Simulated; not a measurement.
# An extra electron or hole in a frame of aqueous NH4+ and F-, 4.6 mol of salt per kg of water from 300 K (84 atoms), part 2 of 5

Does an extra electron or hole in a frame of aqueous NH4+ and F-, 4.6 mol of salt per kg of water from 300 K (84 atoms) stay spread out, or do the atoms trap it?

Kohn-Sham DFT, LDA, PAW (set soft_2), plane waves.

The cell: 2 N, 56 H, 24 O and 2 F. The network of contacts between molecules at the start is that of the classical potential that made the cell. Sampling is at Γ alone, for a cell whose shortest periodic width is 9 Å. The liquid is relaxed first.

So far. Step 2 (Single point at the start): The r.m.s. force at the start is 0.53 eV/Å.

## (3) Relaxation

With the cell held, the atoms are moved downhill towards a nearby minimum.

The input, input.yaml:

```yaml
crystal:
  lattice:
    - [9.20558, 0.0, 0.0]
    - [0.0, 9.20558, 0.0]
    - [0.0, 0.0, 9.20558]
  atoms:
    [... the 84 atom lines of step 2 ...]
kpoints:
  mp_grid: { grid: [1, 1, 1] }
hamiltonian:
  xc: lda
scf:
  occupations: { method: fermi_dirac, width: 0.05 }
output:
  forces: true
relax:
  f_tol: 0.06
  max_steps: 150
```

Started as:

```bash
> dft run input.yaml --threads 4 --pin off --max-ram 8192MiB --backend cpu --events-out ev --progress --plain --runs-dir out
```

Numbers of over 12 decimals in the logs are rounded to 6 here.

The program printed:

```text
[...]
Crystal: 84 atoms, lattice volume = 780.106 Å³
Basis set: ecut = 420 eV, 15275 PW (Γ)
Bands: 196, of which v1, the nominal top of the filled ones, is band 112 counted from 1 (111 counted from 0)
Symmetry: 1 space group operations
[...]
k-points: 1
[...]
SCF iter   1: F=—  HF=-16549.653923 eV  |F-HF|=—  |Δ(HF+E_count)|=         —  Δρ=8.71e-3  dr2=4.27e-1  ethr=1.77e-3  ⟨swp⟩=6.0  Hψ=897  notcnv=0  defer=41
[...]
SCF iter   6: F=-16549.514565 eV  HF=-16549.514578 eV  |F-HF|=1.33e-5  |Δ(HF+E_count)|=   7.62e-5  Δρ=8.39e-5  dr2=4.79e-5  ethr=4.02e-8  ⟨swp⟩=3.0  Hψ=558  notcnv=0
SCF 1 converged in 6 iterations: F = -16549.514565 eV  dr2 = 4.79e-5
[...]
relax step   1: F+E_penalty+E_count = -16549.51456455 eV  Δ(F+E_penalty+E_count) = +0.000e0 eV  max|allowed force component| = 2.135e0 eV/Å  Δτ_max = 0.0000 Å  (6 SCF iters, dr2 threshold 9.00e-5 eV, accepted)
[...]
relax step   2: F+E_penalty+E_count = -16551.62009466 eV  Δ(F+E_penalty+E_count) = -2.106e0 eV  max|allowed force component| = 1.505e0 eV/Å  Δτ_max = 0.1922 Å  (6 SCF iters, dr2 threshold 1.00e-4 eV, accepted)
[...]
relax step   3: F+E_penalty+E_count = -16552.64620124 eV  Δ(F+E_penalty+E_count) = -1.026e0 eV  max|allowed force component| = 1.045e0 eV/Å  Δτ_max = 0.1950 Å  (6 SCF iters, dr2 threshold 1.00e-4 eV, accepted)
relax step   4: F+E_penalty+E_count = -16553.32828043 eV  Δ(F+E_penalty+E_count) = -6.821e-1 eV  max|allowed force component| = 1.252e0 eV/Å  Δτ_max = 0.1950 Å  (6 SCF iters, dr2 threshold 1.00e-4 eV, accepted)
relax step   5: F+E_penalty+E_count = -16553.83549865 eV  Δ(F+E_penalty+E_count) = -5.072e-1 eV  max|allowed force component| = 1.223e0 eV/Å  Δτ_max = 0.1944 Å  (6 SCF iters, dr2 threshold 1.00e-4 eV, accepted)
relax step   6: F+E_penalty+E_count = -16554.15773030 eV  Δ(F+E_penalty+E_count) = -3.222e-1 eV  max|allowed force component| = 9.750e-1 eV/Å  Δτ_max = 0.2000 Å  (6 SCF iters, dr2 threshold 1.00e-4 eV, accepted)
relax step   7: F+E_penalty+E_count = -16554.46858039 eV  Δ(F+E_penalty+E_count) = -3.109e-1 eV  max|allowed force component| = 3.074e-1 eV/Å  Δτ_max = 0.1933 Å  (6 SCF iters, dr2 threshold 1.00e-4 eV, accepted)
relax step   8: F+E_penalty+E_count = -16554.66581931 eV  Δ(F+E_penalty+E_count) = -1.972e-1 eV  max|allowed force component| = 4.159e-1 eV/Å  Δτ_max = 0.1943 Å  (7 SCF iters, dr2 threshold 9.39e-6 eV, accepted)
relax step   9: F+E_penalty+E_count = -16554.77352662 eV  Δ(F+E_penalty+E_count) = -1.077e-1 eV  max|allowed force component| = 1.157e0 eV/Å  Δτ_max = 0.1948 Å  (7 SCF iters, dr2 threshold 1.72e-5 eV, accepted)
relax step  10: F+E_penalty+E_count = -16554.90853919 eV  Δ(F+E_penalty+E_count) = -1.350e-1 eV  max|allowed force component| = 2.251e-1 eV/Å  Δτ_max = 0.2000 Å  (6 SCF iters, dr2 threshold 1.00e-4 eV, accepted)
relax step  11: F+E_penalty+E_count = -16554.98357730 eV  Δ(F+E_penalty+E_count) = -7.504e-2 eV  max|allowed force component| = 2.277e-1 eV/Å  Δτ_max = 0.1947 Å  (9 SCF iters, accepted)
relax step  12: F+E_penalty+E_count = -16555.03493521 eV  Δ(F+E_penalty+E_count) = -5.136e-2 eV  max|allowed force component| = 2.203e-1 eV/Å  Δτ_max = 0.1939 Å  (9 SCF iters, accepted)
relax step  13: F+E_penalty+E_count = -16555.08348760 eV  Δ(F+E_penalty+E_count) = -4.855e-2 eV  max|allowed force component| = 1.529e-1 eV/Å  Δτ_max = 0.1970 Å  (6 SCF iters, dr2 threshold 4.55e-5 eV, accepted)
relax step  14: F+E_penalty+E_count = -16555.12096948 eV  Δ(F+E_penalty+E_count) = -3.748e-2 eV  max|allowed force component| = 2.178e-1 eV/Å  Δτ_max = 0.1949 Å  (7 SCF iters, dr2 threshold 1.13e-5 eV, accepted)
relax step  15: F+E_penalty+E_count = -16555.15156636 eV  Δ(F+E_penalty+E_count) = -3.060e-2 eV  max|allowed force component| = 1.964e-1 eV/Å  Δτ_max = 0.1951 Å  (7 SCF iters, dr2 threshold 2.28e-5 eV, accepted)
relax step  16: F+E_penalty+E_count = -16555.17681970 eV  Δ(F+E_penalty+E_count) = -2.525e-2 eV  max|allowed force component| = 1.815e-1 eV/Å  Δτ_max = 0.1749 Å  (6 SCF iters, dr2 threshold 3.13e-5 eV, accepted)
relax step  17: F+E_penalty+E_count = -16555.19677026 eV  Δ(F+E_penalty+E_count) = -1.995e-2 eV  max|allowed force component| = 3.102e-1 eV/Å  Δτ_max = 0.1948 Å  (6 SCF iters, dr2 threshold 2.68e-5 eV, accepted)
relax step  18: F+E_penalty+E_count = -16555.22902291 eV  Δ(F+E_penalty+E_count) = -3.225e-2 eV  max|allowed force component| = 3.066e-1 eV/Å  Δτ_max = 0.1948 Å  (5 SCF iters, dr2 threshold 8.22e-5 eV, accepted)
relax step  19: F+E_penalty+E_count = -16555.26435858 eV  Δ(F+E_penalty+E_count) = -3.534e-2 eV  max|allowed force component| = 3.348e-1 eV/Å  Δτ_max = 0.1927 Å  (6 SCF iters, dr2 threshold 9.19e-5 eV, accepted)
relax step  20: F+E_penalty+E_count = -16555.30826740 eV  Δ(F+E_penalty+E_count) = -4.391e-2 eV  max|allowed force component| = 1.812e-1 eV/Å  Δτ_max = 0.1935 Å  (6 SCF iters, dr2 threshold 1.00e-4 eV, accepted)
relax step  21: F+E_penalty+E_count = -16555.34862914 eV  Δ(F+E_penalty+E_count) = -4.036e-2 eV  max|allowed force component| = 2.563e-1 eV/Å  Δτ_max = 0.1939 Å  (7 SCF iters, dr2 threshold 9.62e-6 eV, accepted)
relax step  22: F+E_penalty+E_count = -16555.37870140 eV  Δ(F+E_penalty+E_count) = -3.007e-2 eV  max|allowed force component| = 2.078e-1 eV/Å  Δτ_max = 0.1412 Å  (6 SCF iters, dr2 threshold 1.93e-5 eV, accepted)
relax step  23: F+E_penalty+E_count = -16555.41933350 eV  Δ(F+E_penalty+E_count) = -4.063e-2 eV  max|allowed force component| = 2.855e-1 eV/Å  Δτ_max = 0.1906 Å  (6 SCF iters, dr2 threshold 2.84e-5 eV, accepted)
relax step  24: F+E_penalty+E_count = -16555.42681946 eV  Δ(F+E_penalty+E_count) = -7.486e-3 eV  max|allowed force component| = 4.300e-1 eV/Å  Δτ_max = 0.1951 Å  (6 SCF iters, dr2 threshold 5.36e-5 eV, accepted)
relax step  25: F+E_penalty+E_count = -16555.52204805 eV  Δ(F+E_penalty+E_count) = -9.523e-2 eV  max|allowed force component| = 1.732e-1 eV/Å  Δτ_max = 0.2000 Å  (5 SCF iters, dr2 threshold 1.00e-4 eV, accepted)
relax step  26: F+E_penalty+E_count = -16555.56896571 eV  Δ(F+E_penalty+E_count) = -4.692e-2 eV  max|allowed force component| = 1.474e-1 eV/Å  Δτ_max = 0.1977 Å  (7 SCF iters, dr2 threshold 4.87e-6 eV, accepted)
relax step  27: F+E_penalty+E_count = -16555.61159864 eV  Δ(F+E_penalty+E_count) = -4.263e-2 eV  max|allowed force component| = 2.972e-1 eV/Å  Δτ_max = 0.1971 Å  (9 SCF iters, accepted)
relax step  28: F+E_penalty+E_count = -16555.66208517 eV  Δ(F+E_penalty+E_count) = -5.049e-2 eV  max|allowed force component| = 2.000e-1 eV/Å  Δτ_max = 0.1991 Å  (5 SCF iters, dr2 threshold 6.40e-5 eV, accepted)
relax step  29: F+E_penalty+E_count = -16555.72319038 eV  Δ(F+E_penalty+E_count) = -6.111e-2 eV  max|allowed force component| = 2.689e-1 eV/Å  Δτ_max = 0.1995 Å  (6 SCF iters, dr2 threshold 1.81e-5 eV, accepted)
relax step  30: F+E_penalty+E_count = -16555.78217993 eV  Δ(F+E_penalty+E_count) = -5.899e-2 eV  max|allowed force component| = 3.413e-1 eV/Å  Δτ_max = 0.1936 Å  (6 SCF iters, dr2 threshold 3.27e-5 eV, accepted)
relax step  31: F+E_penalty+E_count = -16555.80912875 eV  Δ(F+E_penalty+E_count) = -2.695e-2 eV  max|allowed force component| = 2.886e-1 eV/Å  Δτ_max = 0.1663 Å  (5 SCF iters, dr2 threshold 1.00e-4 eV, accepted)
relax step  32: F+E_penalty+E_count = -16555.83010776 eV  Δ(F+E_penalty+E_count) = -2.098e-2 eV  max|allowed force component| = 1.525e-1 eV/Å  Δτ_max = 0.0955 Å  (5 SCF iters, dr2 threshold 5.96e-5 eV, accepted)
relax step  33: F+E_penalty+E_count = -16555.84807511 eV  Δ(F+E_penalty+E_count) = -1.797e-2 eV  max|allowed force component| = 9.383e-2 eV/Å  Δτ_max = 0.2000 Å  (7 SCF iters, dr2 threshold 6.50e-6 eV, accepted)
relax step  34: F+E_penalty+E_count = -16555.85380709 eV  Δ(F+E_penalty+E_count) = -5.732e-3 eV  max|allowed force component| = 4.814e-1 eV/Å  Δτ_max = 0.1950 Å  (8 SCF iters, accepted)
relax step  35: F+E_penalty+E_count = -16555.86248006 eV  Δ(F+E_penalty+E_count) = -8.673e-3 eV  max|allowed force component| = 1.796e-1 eV/Å  Δτ_max = 0.0519 Å  (5 SCF iters, dr2 threshold 8.77e-5 eV, accepted)
relax step  36: F+E_penalty+E_count = -16555.86911144 eV  Δ(F+E_penalty+E_count) = -6.631e-3 eV  max|allowed force component| = 7.215e-2 eV/Å  Δτ_max = 0.0749 Å  (6 SCF iters, dr2 threshold 4.49e-6 eV, accepted)
relax step  37: F+E_penalty+E_count = -16555.87185573 eV  Δ(F+E_penalty+E_count) = -2.744e-3 eV  max|allowed force component| = 4.571e-1 eV/Å  Δτ_max = 0.1716 Å  (9 SCF iters, accepted)
relax step  38: F+E_penalty+E_count = -16555.87522402 eV  Δ(F+E_penalty+E_count) = -3.368e-3 eV  max|allowed force component| = 1.042e-1 eV/Å  Δτ_max = 0.0767 Å  (5 SCF iters, dr2 threshold 3.37e-5 eV, accepted)
relax step  39: F+E_penalty+E_count = -16555.87727285 eV  Δ(F+E_penalty+E_count) = -2.049e-3 eV  max|allowed force component| = 1.943e-1 eV/Å  Δτ_max = 0.0756 Å  (8 SCF iters, accepted)
[...]
relax step  40: F+E_penalty+E_count = -16555.87922670 eV  Δ(F+E_penalty+E_count) = -1.954e-3 eV  max|allowed force component| = 3.185e-2 eV/Å  Δτ_max = 0.0189 Å  (7 SCF iters, accepted)
SCF converged after 7 iterations
Free energy (F): -16555.879227 eV
[...]
Internal energy: -16555.879227 eV  (E = F + TS)
E sigma→0 (E₀):  -16555.879227 eV
Fermi energy:    -0.214036 eV
[...]
--- Forces (eV/Å), atoms counted from 1 ---
  atom   1  N      0.01382269    -0.00153411    -0.00426257
  atom   2  H     -0.00081901     0.00386074     0.00129191
  atom   3  H     -0.01314714    -0.00242244    -0.00856184
  atom   4  H      0.00289526    -0.00274071     0.00309878
  atom   5  H     -0.00509262    -0.00199774     0.01020375
  atom   6  N     -0.00856118     0.00791054    -0.00873722
  atom   7  H      0.00469622    -0.00700789     0.00811589
  atom   8  H     -0.00042569    -0.00148280     0.00130854
  atom   9  H      0.00037642     0.00046887     0.00149222
  atom  10  H      0.00364323     0.00058513     0.00110536
  atom  11  O      0.00294711     0.00077117     0.00106431
  atom  12  H     -0.00208842     0.00240309     0.00180343
  atom  13  H     -0.00446408     0.00243318    -0.00299915
  atom  14  O     -0.00168914     0.00167338    -0.01336188
[...]
atom  83  F     -0.00252793    -0.00054886    -0.00570705
  atom  84  F     -0.00645151     0.00333263    -0.01654978
  max |Σ_I F_I| component: 7.07e-5 eV/Å
--- Relaxed structure (40 steps of the walk, 40 accepted, 0 SCFs on fresh bases) ---
  F+E_penalty+E_count = -16555.87922670 eV   max|allowed force component| = 3.185e-2 eV/Å
  atoms:
    - { symbol: N, position: [0.081454, 0.904579, 1.054838] }
    - { symbol: H, position: [0.091718, 0.799719, 1.007457] }
    - { symbol: H, position: [0.180250, 0.950626, 1.086469] }
    - { symbol: H, position: [0.028195, 0.970714, 0.978827] }
[...]
- { symbol: F, position: [0.462572, 0.777236, 0.891017] }
```

Wall time 88 s (4 threads of Intel Xeon Platinum 8488C (Sapphire Rapids), shared host); peak memory 0.89 GiB; 4.8 min of CPU time.

The relaxation converged after 40 steps, 6.36 eV below its start, with a largest force component of 0.032 eV/Å.

[end of part 2 of 5]

[Logs are printed without paths, hosts, clocks, repeated set-up lines and the standing remarks that a program may print on its own settings, such as how far it seeks lower states.]

[Hosts, paths, dates, database ids (printed as entryN), source tags and the programs' standing remarks are cut or masked in the printed files.]
